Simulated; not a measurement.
**Sc3B (built on the sites of a database entry of La3In): phonons and vibrational spectra**

The structure is cubic, space group Pm-3m (No. 221). Conventional cell: a = 4.058 Å, b = 4.058 Å, c = 4.058 Å, α = 90.00°, β = 90.00°, γ = 90.00°. Nearest to Sc lie 4 B at 2.87 Å and 8 Sc at 2.87 Å. Nearest to B lie 12 Sc at 2.87 Å. Farther neighbours are not listed.

- method: DFT PBEsol, scalar-relativistic, plane waves, PAW
- program: unnamed code
- settings of one run: cutoff 420 eV, 10×10×10 k-mesh, 2×2×2 q-mesh, Methfessel-Paxton occupations, smearing width 0.15 eV
- cost: 5 runs, 1.7 min in all on 8 threads of Arm Neoverse V2, shared host (the runs of this entry)
- notes: The structure was built from a prototype and need not be the compound’s stable phase. The program’s warnings: vibrations at or below zero. With no gap, or one that is small against the smearing, the frequencies hang on the k mesh and the smearing, most of all near Kohn anomalies. The starting cell was built on a prototype and not taken from a measurement, so the phase need not exist. The q mesh stands for a supercell only 8.1 Å across, so branches between the solved wavevectors are rough. These are harmonic frequencies at zero temperature: anharmonic shifts, linewidths and thermal expansion are left out.
- space group after relaxation (within 0.01 Å): Pm-3m
- volume per atom: 16.7 Å³
- electronic character: no gap on this mesh
- highest optical mode at the zone centre (no LO-TO term): 334 cm⁻¹
- lowest optical zone-centre mode: 137 cm⁻¹
- lowest mode on the q mesh (acoustic modes at Γ apart): -90.7 cm⁻¹
- highest frequency on the path or at a solved wavevector: 369 cm⁻¹
- imaginary modes on the 2×2×2 q mesh: yes

Modes are clearly imaginary (beyond 10i cm⁻¹) at 3 of the 4 irreducible wavevectors, most at q = (0, 0, -0.5) (90.7i cm⁻¹), so this structure is not a minimum of the energy. The optical modes at Γ span 137 to 334 cm⁻¹.

[Hosts, paths, dates, database ids (printed as entryN), source tags and the programs' standing remarks are cut or masked in the printed files.]
